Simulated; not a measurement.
Related calculations, starting from PtSe2 (1T monolayer).

The cell holds 3 atoms: 1 Pt and 2 Se. Cell: a = 3.703 Å, b = 3.703 Å, c = 28.400 Å, α = 90.0°, β = 90.0°, γ = 120.0°. Vacuum lies along c.

```
Pt Se
1.0
     3.70317    0.00000    0.00000
    -1.85158    3.20704    0.00000
     0.00000    0.00000   28.40000
Pt Se
1 2
Direct
  0.00000 0.00000 0.50000
  0.33333 0.66667 0.54549
  0.66667 0.33333 0.45451
```

The structure was relaxed with PBEsol. The runs that relaxed it are not among those shown. Spin-orbit coupling is left out unless a run names it.

G0W0 on PBEsol, 6×6×1 mesh, PAW set soft_1 files, bands and screening cutoff raised together. Program: an electronic-structure code.

```
               run  1000 / bands  G0W0 gap (eV)
1648 bands, 165 eV        0.6068          2.618
 908 bands, 110 eV         1.101          2.597
  170 bands, 33 eV         5.882          2.419
```

Question: Fit the values against 1000 / bands by a straight line and predict the withheld run, 435 bands, 66 eV (1000 / bands = 2.299). How good is the prediction?

Least squares: the means are x = 2.53 and y = 2.545 eV; Σ(x − x̄)(y − ȳ) = -0.6366 and Σ(x − x̄)² = 16.98, so the slope is -0.03749.

G0W0: 2.639 −0.0375 x eV, with an r.m.s. residual of 0.001 eV. It predicts 2.553 eV; the run gave 2.518 eV, a miss of −0.035 eV, 18 % of the range of the series. The form is too simple for this series.

The intercept estimates the gap at the basis limit on this mesh; the two highest rungs alone give 2.644 eV.

Limits: not at the basis limit; coarse mesh for a sheet; no spin polarisation; d states lean on the start; no spin-orbit coupling.

[Paths, hosts, dates, memory and timing lines, banners, echoed tables and standing remarks are left out of the program output.]

Wall times in the study that this comes from, which may hold more runs than are used here (G0W0, PBEsol, PtSe2, 3 atoms, k-mesh 6×6×1, cutoff 420 eV, contour deformation), all on 1 × NVIDIA H100 80GB HBM3 (shared by up to 6 runs) with 3 threads of AMD EPYC 7R13 (Zen 3), shared host:

| empty bands | screening cutoff | wall time |
| --- | --- | --- |
| 883 | 110 eV | 39 s |
| 410 | 66 eV | 42 s |
| 145 | 33 eV | 12 s |
| 1623 | 165 eV | 1.9 min |

[Logs are printed without paths, hosts, clocks, repeated set-up lines and the standing remarks that a program may print on its own settings, such as how far it seeks lower states.]

[Runs of the session that timed out or met a known fault of the program may be left out.]

[Cells called generated may have been cut or substituted from an entry of the Crystallography Open Database or the Materials Project.]

[Hosts, paths, dates, database ids (printed as entryN), source tags and the programs' standing remarks are cut or masked in the printed files.]
